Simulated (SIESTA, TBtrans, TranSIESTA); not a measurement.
# Pb(111) with the stacking steps - -: electron transport, part 3 of 3

A study of how the conductance of Pb(111) with the stacking steps - - changes with the level of theory. The current runs along the third cell vector; the first and last atoms are layers of the leads.

SIESTA 5.4.2, TranSIESTA 5.4.2 and TBtrans 5.4.2; PBE, numerical atomic orbitals (DZP), PseudoDojo norm-conserving files converted to PSML; other levels are named step by step (the session's first sound run).

So far, transmission at the Fermi level: step 4 (transmission at zero bias, case PBE, DZP) 1.08; step 6 (T(E) at 0 V, case basis TZP, energy shift 0.002 Ry) 1.08; step 8 (transmission at zero bias, case basis DZ) 1.10.

## 9. Self-consistent junction, 0 V, case periodic cell

This step: PBE, numerical atomic orbitals (DZP), PseudoDojo norm-conserving files converted to PSML; periodic run of the junction (SIESTA 5.4.2).

Changed here: periodic cell. A periodic run needs no contour and no self-energies in its cycle; at zero bias it agrees with the open one where the leads screen well.

The input, DEV.fdf:

```
SystemLabel DEV
NumberOfAtoms 16
NumberOfSpecies 1
%block ChemicalSpeciesLabel
  1 82 Pb
%endblock ChemicalSpeciesLabel
LatticeConstant 1.0 Ang
%block LatticeVectors
  3.556747 0.000000 0.000000
  1.778374 3.080233 0.000000
  0.000000 0.000000 46.465150
%endblock LatticeVectors
AtomicCoordinatesFormat Ang
%block AtomicCoordinatesAndAtomicSpecies
  0.000000 0.000000 1.452036 1
  1.778374 1.026744 4.356108 1
  3.556747 2.053489 7.260180 1
  0.000000 0.000000 10.164251 1
  1.778374 1.026744 13.068323 1
  3.556747 2.053489 15.972395 1
  1.778374 1.026744 18.876467 1
  0.000000 0.000000 21.780539 1
  1.778374 1.026744 24.684611 1
  3.556747 2.053489 27.588683 1
  0.000000 0.000000 30.492754 1
  1.778374 1.026744 33.396826 1
  3.556747 2.053489 36.300898 1
  0.000000 0.000000 39.204970 1
  1.778374 1.026744 42.109042 1
  3.556747 2.053489 45.013114 1
%endblock AtomicCoordinatesAndAtomicSpecies
XC.Functional GGA
XC.Authors PBE
PAO.BasisSize DZP
PAO.EnergyShift 0.01 Ry
PAO.SplitNorm 0.15
Mesh.Cutoff 250 Ry
ElectronicTemperature 300 K
Spin non-polarized
MaxSCFIterations 200
SCF.MustConverge true
SCF.DM.Tolerance 0.0001
SCF.H.Tolerance 0.001 eV
SCF.Mixer.Method Pulay
SCF.Mixer.Weight 0.05
SCF.Mixer.History 10
WriteMullikenPop 1
%block kgrid.MonkhorstPack
  8 0 0 0.0
  0 8 0 0.0
  0 0 2 0.0
%endblock kgrid.MonkhorstPack
%block TS.Elecs
  Left
  Right
%endblock TS.Elecs
%block TS.Elec.Left
  HS ELEC.TSHS
  chemical-potential Left
  semi-inf-direction -A3
  electrode-position 1
  bulk true
  Eta 0.0001 eV
  Out-of-core true
  tbt.Out-of-core false
%endblock TS.Elec.Left
%block TS.Elec.Right
  HS ELEC.TSHS
  chemical-potential Right
  semi-inf-direction +A3
  electrode-position end -1
  bulk true
  Eta 0.0001 eV
  Out-of-core true
  tbt.Out-of-core false
%endblock TS.Elec.Right
%block TS.ChemPots
  Left
  Right
%endblock TS.ChemPots
%block TS.ChemPot.Left
  mu V/2
  contour.eq
    begin
      C-Left
      T-Left
    end
%endblock TS.ChemPot.Left
%block TS.Contour.C-Left
  part circle
  from -40.0 eV + V/2 to -10 kT + V/2
  points 25
  method g-legendre
%endblock TS.Contour.C-Left
%block TS.Contour.T-Left
  part tail
  from prev to inf
  points 10
  method g-fermi
%endblock TS.Contour.T-Left
%block TS.ChemPot.Right
  mu -V/2
  contour.eq
    begin
      C-Right
      T-Right
    end
%endblock TS.ChemPot.Right
%block TS.Contour.C-Right
  part circle
  from -40.0 eV - V/2 to -10 kT - V/2
  points 25
  method g-legendre
%endblock TS.Contour.C-Right
%block TS.Contour.T-Right
  part tail
  from prev to inf
  points 10
  method g-fermi
%endblock TS.Contour.T-Right
TS.Elecs.Neglect.Principal true
TS.Contours.Eq.Pole 2.5 eV
%block TS.Contours.nEq
  neq
%endblock TS.Contours.nEq
%block TS.Contour.nEq.neq
  part line
  from -|V|/2 - 5 kT to |V|/2 + 5 kT
  delta 0.02 eV
  method mid-rule
%endblock TS.Contour.nEq.neq
Diag.ParallelOverK true
SaveElectrostaticPotential true
DM.UseSaveDM true
SolutionMethod diagon
TS.HS.Save true
```

Command:

```bash
> OMP_NUM_THREADS=1 mpirun -n 4 siesta DEV.fdf > periodic.scf0.out
```

The program printed:

```text
[...]
initatomlists: Number of atoms, orbitals, and projectors:     16   288   288
siesta: k-grid: Number of k-points = 77
Attempting to read DM from file... Failed...
InitMesh: MESH = 30 x 30 x 450 = 405000
[...]
iscf     Eharris(eV)        E_KS(eV)     FreeEng(eV)     dDmax    Ef(eV) dHmax(eV)
[...]
scf:   13   -30630.286765   -30630.286766   -30630.305760  0.000063 -3.204878  0.002761
   scf:   14   -30630.286762   -30630.286764   -30630.305761  0.000051 -3.205087  0.002603
   scf:   15   -30630.286760   -30630.286762   -30630.305762  0.000069 -3.205200  0.003308
   scf:   16   -30630.286755   -30630.286759   -30630.305763  0.000060 -3.205571  0.000840
[...]
SCF Convergence by DM+H criterion
max |DM_out - DM_in|         :     0.0000599001
max |H_out - H_in|      (eV) :     0.0008402608
SCF cycle converged after 16 iterations
siesta:         Total =  -30630.286759
siesta:         Fermi =      -3.205571
Job completed
```

Run time: 51 s. Hardware: 4 MPI ranks of Intel Xeon Platinum 8559C (Emerald Rapids), shared host; peak memory 1 GiB.

Counted from each run's Fermi level, the end layer's on-site energies lie 0.013 eV from those of the bulk electrode, a small step on average.

## 10. Transmission at zero bias, case periodic cell

This step: PBE, numerical atomic orbitals (DZP), PseudoDojo norm-conserving files converted to PSML; Hamiltonian of the periodic cell between leads' self-energies (TBtrans 5.4.2).

The input, TBT.fdf:

```
TS.Voltage 0 eV
TBT.HS DEV.TSHS
%block TBT.k
  14 0 0 0.0
  0 14 0 0.0
  0 0 1 0.0
%endblock TBT.k
%block TBT.Contour.line
  from -1.02 eV to 1.02 eV
  delta 0.04 eV
  method mid-rule
%endblock TBT.Contour.line
TBT.T.Bulk true
TBT.DOS.Gf true
TBT.T.Eig 0
TBT.Elecs.Eta 0.0001 eV
%include DEV.fdf
```

Command:

```bash
> OMP_NUM_THREADS=1 mpirun -n 4 tbtrans TBT.fdf > periodic.tbt0.out
```

The program printed:

```text
[set-up: chosen lines alone; mixer, timer, moment and ruler lines and repeats of a warning are left out throughout]
                           *  WELCOME TO TBtrans  *
reinit: Reading from file TBT.fdf
reinit: System Label: DEV
tbt: Number of transport k-points = 100
tbt: Electronic temperature (reference)             =  300.0000 K
tbt: No applied bias
tbt:           >> Electrodes <<
tbt: >> Left
tbt:   Chemical shift                               =    0.000000 eV
tbt:   Electronic temperature                       =  300.000000 K
[...]
tbt:   Electronic temperature                       =  300.000000 K
tbt:   Electrode self-energy imaginary Eta          =  0.1000E-03 eV
ts:              >> TBtrans contour <<
 Left principal cell is perfect!
 Right principal cell is perfect!
Region (10): [A]-device
  [ 4 -- 13 ]
  [ 1 -- 3 ]
  [ 4 -- 5 ]
  [ 14 -- 16 ]
  [ 12 -- 13 ]
Region (6): [TRI] device region
tbt: [memory] sum of electrode and sparse: 5.857 MB
tbt: Estimated file size of DEV.TBT.nc: 5.669 MB
[...]
Currents (ensure entire Fermi function window):
Left -> Right, V [V] / I [A]:  0.00000     V /  0.00000     A
Left -> Right, V [V] / P [W]:  0.00000     V /  0.00000     W
```

It took 30 s on 4 MPI ranks; peak memory 0.21 GiB.

One spin. The transmission by energy, zero at the Fermi level:

```tsv
energy (eV)	transmission
-1.000	0.955
-0.960	0.964
-0.920	0.969
-0.880	0.954
-0.840	0.944
-0.800	0.948
-0.720	0.996
-0.680	1.03
-0.640	1.05
-0.560	1.09
-0.520	1.12
-0.480	1.15
-0.440	1.07
-0.400	1.08
-0.360	1.07
-0.280	1.01
-0.240	1.02
-0.200	1.03
-0.120	1.09
-0.080	1.10
-0.040	1.09
0.000	1.09
0.040	1.14
0.080	1.14
0.120	1.14
0.200	1.14
0.240	1.15
0.280	1.16
0.360	1.18
0.400	1.20
0.440	1.22
0.520	1.25
0.560	1.20
0.640	1.14
0.680	1.08
0.720	1.08
0.800	1.12
0.840	1.16
0.880	1.22
0.960	1.24
1.000	1.25
```

The conductance is 1.10 G0, within 0.5 % of that of the case PBE, DZP. Per area that is a resistance of 0.00128 Ω µm², or 0.147 fΩ m² once the contact resistance of the lead's 1.248 channels (thermal mean) is taken off.

## 11. The junction at zero bias, case basis TZP

This step: PBE, numerical atomic orbitals (TZP), PseudoDojo norm-conserving files converted to PSML; open system by non-equilibrium Green functions (TranSIESTA 5.4.2).

Changed here: basis TZP. A smaller basis is cheaper as a rule and a larger one more complete; the conductance shows what that is worth. The electrode was run again at this level first.

Changes to DEV.fdf since step 9:

```diff
@@ -33,3 +33,3 @@
 XC.Authors PBE
-PAO.BasisSize DZP
+PAO.BasisSize TZP
 PAO.EnergyShift 0.01 Ry
@@ -41,4 +41,6 @@
 SCF.MustConverge true
-SCF.DM.Tolerance 0.0001
-SCF.H.Tolerance 0.001 eV
+SCF.DM.Tolerance 0.002
+SCF.H.Tolerance 0.03 eV
+TS.SCF.DM.Tolerance 0.0001
+TS.SCF.H.Tolerance 2.205e-04 Ry
 SCF.Mixer.Method Pulay
@@ -134,3 +136,5 @@
 DM.UseSaveDM true
-SolutionMethod diagon
-TS.HS.Save true
+SolutionMethod transiesta
+TS.Voltage 0 eV
+TS.SCF.dQ.Converge false
+TS.Contours.nEq.Eta 0.005 eV
```

Command:

```bash
> OMP_NUM_THREADS=1 mpirun -n 4 siesta DEV.fdf > tzp.scf0.out
```

The program printed:

```text
[...]
initatomlists: Number of atoms, orbitals, and projectors:     16   352   288
siesta: k-grid: Number of k-points = 77
ts: Voltage                                         =    0.0000 Volts
Attempting to read DM, EDM from TSDE file... Failed...
Attempting to read DM from file... Failed...
InitMesh: MESH = 30 x 30 x 450 = 405000
[...]
iscf     Eharris(eV)        E_KS(eV)     FreeEng(eV)     dDmax    Ef(eV) dHmax(eV)
[...]
ts-scf:   11   -33896.083650   -33896.057554   -33896.057554  0.000276 -3.688288  0.060157
[...]
ts-scf:   13   -33896.059975   -33896.042004   -33896.042004  0.000201 -3.688288  0.016209
ts-q:   139.385    41.388     0.614    41.389     0.612 -0.371E-03
ts-scf:   14   -33896.030779   -33896.036523   -33896.036523  0.000063 -3.688288  0.000980
[...]
SCF Convergence by DM+H criterion
max |DM_out - DM_in|         :     0.0000625386
max |H_out - H_in|      (eV) :     0.0009803013
     Q(TS) - Q(dev)          :    -0.0003714156
SCF cycle converged after 14 iterations
Total charge                  [Q]  :    223.99963
Excess charge                [dQ]  : -3.71416E-04
siesta:         Total =  -30631.243657
siesta:         Fermi =      -3.688288
Job completed
```

Wall time 2.2 min (4 MPI ranks); peak memory 1.1 GiB.

The open region is not held to a fixed charge; it ends 3.7e-4 electron under neutrality, which is small.

## 12. T(E) at 0 V, case basis TZP

This step: PBE, numerical atomic orbitals (TZP), PseudoDojo norm-conserving files converted to PSML; open system by non-equilibrium Green functions (TBtrans 5.4.2).

Changes to TBT.fdf since step 10:

```diff
@@ -1,3 +1,2 @@
 TS.Voltage 0 eV
-TBT.HS DEV.TSHS
 %block TBT.k
```

Command:

```bash
> OMP_NUM_THREADS=1 mpirun -n 4 tbtrans TBT.fdf > tzp.tbt0.out
```

The program printed:

```text
[set-up: chosen lines alone; mixer, timer, moment and ruler lines and repeats of a warning are left out throughout]
                           *  WELCOME TO TBtrans  *
reinit: Reading from file TBT.fdf
reinit: System Label: DEV
tbt: Number of transport k-points = 100
tbt: Electronic temperature (reference)             =  300.0000 K
tbt: No applied bias
tbt:           >> Electrodes <<
tbt: >> Left
tbt:   Chemical shift                               =    0.000000 eV
tbt:   Electronic temperature                       =  300.000000 K
[...]
tbt:   Electronic temperature                       =  300.000000 K
tbt:   Electrode self-energy imaginary Eta          =  0.1000E-03 eV
ts:              >> TBtrans contour <<
 Left principal cell is perfect!
 Right principal cell is perfect!
Region (10): [A]-device
  [ 4 -- 13 ]
  [ 1 -- 3 ]
  [ 4 -- 5 ]
  [ 14 -- 16 ]
  [ 12 -- 13 ]
Region (6): [TRI] device region
tbt: [memory] sum of electrode and sparse: 9.314 MB
tbt: Estimated file size of DEV.TBT.nc: 6.915 MB
[...]
Currents (ensure entire Fermi function window):
Left -> Right, V [V] / I [A]:  0.00000     V /  0.00000     A
Left -> Right, V [V] / P [W]:  0.00000     V /  0.00000     W
```

It took 50 s on 4 MPI ranks; peak memory 0.21 GiB.

One spin. Transmission against energy, zero at the Fermi level:

energy (eV), transmission and a bar from the least value:
```
   -1.000       0.96 #
   -0.920       0.97 ##
   -0.800       0.95 
   -0.720       0.99 ####
   -0.600       1.01 ######
   -0.520       1.13 ##################
   -0.480       1.14 ###################
   -0.440       1.07 ############
   -0.320       1.04 #########
   -0.240       1.02 #######
   -0.160       1.02 #######
   -0.040       1.09 ##############
    0.000       1.08 #############
    0.040       1.13 ##################
    0.160       1.14 ###################
    0.240       1.15 ####################
    0.320       1.17 ######################
    0.440       1.18 #######################
    0.480       1.23 ############################
    0.520       1.20 #########################
    0.600       1.14 ###################
    0.720       1.08 #############
    0.800       1.13 ##################
    0.920       1.23 ############################
    1.000       1.26 ##############################
```

The conductance is 1.10 G0, within 0.5 % of that of the case PBE, DZP. Per area that is a resistance of 0.00129 Ω µm², or 0.149 fΩ m² once the contact resistance of the lead's 1.245 channels (thermal mean) is taken off.

## 13. Levels compared

This step: transmission of one junction over levels of basis, functional and code, with cost (SIESTA post-processed).

The levels are set side by side. They share one geometry, unless a row names other leads, so they differ by the settings that each row names.

Times from shared hosts. Ladder, by row:

```tsv
level	program	T at E_F, sum over listed spins	conductance (G0)	r.m.s. of T(E) from the first row	core-minutes, all zero-bias steps
PBE, DZP	TBtrans	1.081	1.105	0	8.19
basis TZP, energy shift 0.002 Ry	TBtrans	1.083	1.101	0.01429	26.99
basis DZ	TBtrans	1.102	1.118	0.02416	3.51
periodic cell	TBtrans	1.086	1.105	0.01136	5.86
basis TZP	TBtrans	1.082	1.1	0.01648	12.79
```

1e-10 stands for smaller values and for energies where a level's lead has no channel. Transmission against energy, zero at the Fermi level:

```tsv
energy (eV)	PBE, DZP	basis TZP, energy shift 0.002 Ry	basis DZ	periodic cell	basis TZP
-1.000	0.961	0.957	0.969	0.955	0.956
-0.920	0.972	0.972	0.955	0.969	0.971
-0.840	0.948	0.946	0.953	0.944	0.943
-0.760	0.945	0.945	0.993	0.946	0.944
-0.680	1.03	1.03	1.03	1.03	1.03
-0.640	1.05	1.04	1.05	1.05	1.02
-0.600	1.02	0.994	1.12	0.996	1.01
-0.520	1.14	1.13	1.15	1.12	1.13
-0.480	1.14	1.14	1.08	1.15	1.14
-0.440	1.08	1.07	1.08	1.07	1.07
-0.360	1.07	1.06	1.07	1.07	1.06
-0.280	1.01	1.01	1.03	1.01	1.01
-0.200	0.982	1.02	1.01	1.03	1.01
-0.120	1.07	1.03	1.09	1.09	1.03
-0.040	1.09	1.09	1.09	1.09	1.09
0.000	1.08	1.08	1.10	1.09	1.08
0.040	1.15	1.13	1.16	1.14	1.13
0.120	1.14	1.14	1.15	1.14	1.14
0.200	1.14	1.14	1.15	1.14	1.14
0.280	1.16	1.15	1.16	1.16	1.15
0.360	1.19	1.19	1.19	1.18	1.19
0.440	1.23	1.19	1.20	1.22	1.18
0.520	1.23	1.21	1.22	1.25	1.20
0.600	1.15	1.14	1.16	1.15	1.14
0.680	1.09	1.08	1.11	1.08	1.08
0.760	1.10	1.09	1.08	1.10	1.09
0.840	1.17	1.16	1.16	1.16	1.17
0.920	1.24	1.24	1.23	1.24	1.23
1.000	1.26	1.26	1.25	1.25	1.26
```

## 14. Results

```
conductance, PBE, DZP                         : 1.11 G₀
conductance, basis TZP, energy shift 0.002 Ry : 1.10 G₀
conductance, basis DZ                         : 1.12 G₀
conductance, periodic cell                    : 1.10 G₀
conductance, basis TZP                        : 1.10 G₀
```

What this shows: The conductance is 1.11 G0 by PBE, DZP and spans 1.10 (basis TZP) to 1.12 G0 (basis DZ) over the 5 levels of the ladder counted here; side tests aren't counted. So the choice moves it by 1.6 %; the share of each level's own lead channels that is reflected runs from 11 to 12 %. In the case PBE, DZP the junction passes 89 % of what the lead's channels allow, close to ballistic. Among rungs that give a conductance the cost spans 3.5 to 27 core-minutes on shared hosts, where costs within about 30 % count as alike and the number of cycles enters too; among the ladder's rungs the cheapest within 10 % of the conductance by PBE, DZP is basis DZ, a match at the Fermi level that need not hold over the whole curve. The geometry stands as built, unrelaxed. The transverse mesh and the energy step were not refined, so the conductance is not shown to be converged. TranSIESTA warns that the electrodes have fewer than the 20 k-points along the current that it recommends. Spin-orbit coupling is left out. Of the session's 19 records, 7 are not shown: repeated electrode runs and relaxations, cycles of the same form as earlier ones, some side tests of settings, or summaries that rest on unsound runs.

[Logs are printed without paths, hosts, clocks, repeated set-up lines and the standing remarks that a program may print on its own settings, such as how far it seeks lower states.]

[Hosts, paths, dates, database ids (printed as entryN), source tags and the programs' standing remarks are cut or masked in the printed files.]

[The hand estimate by Mott's formula is printed only where it lies within 25 % of the full integral.]
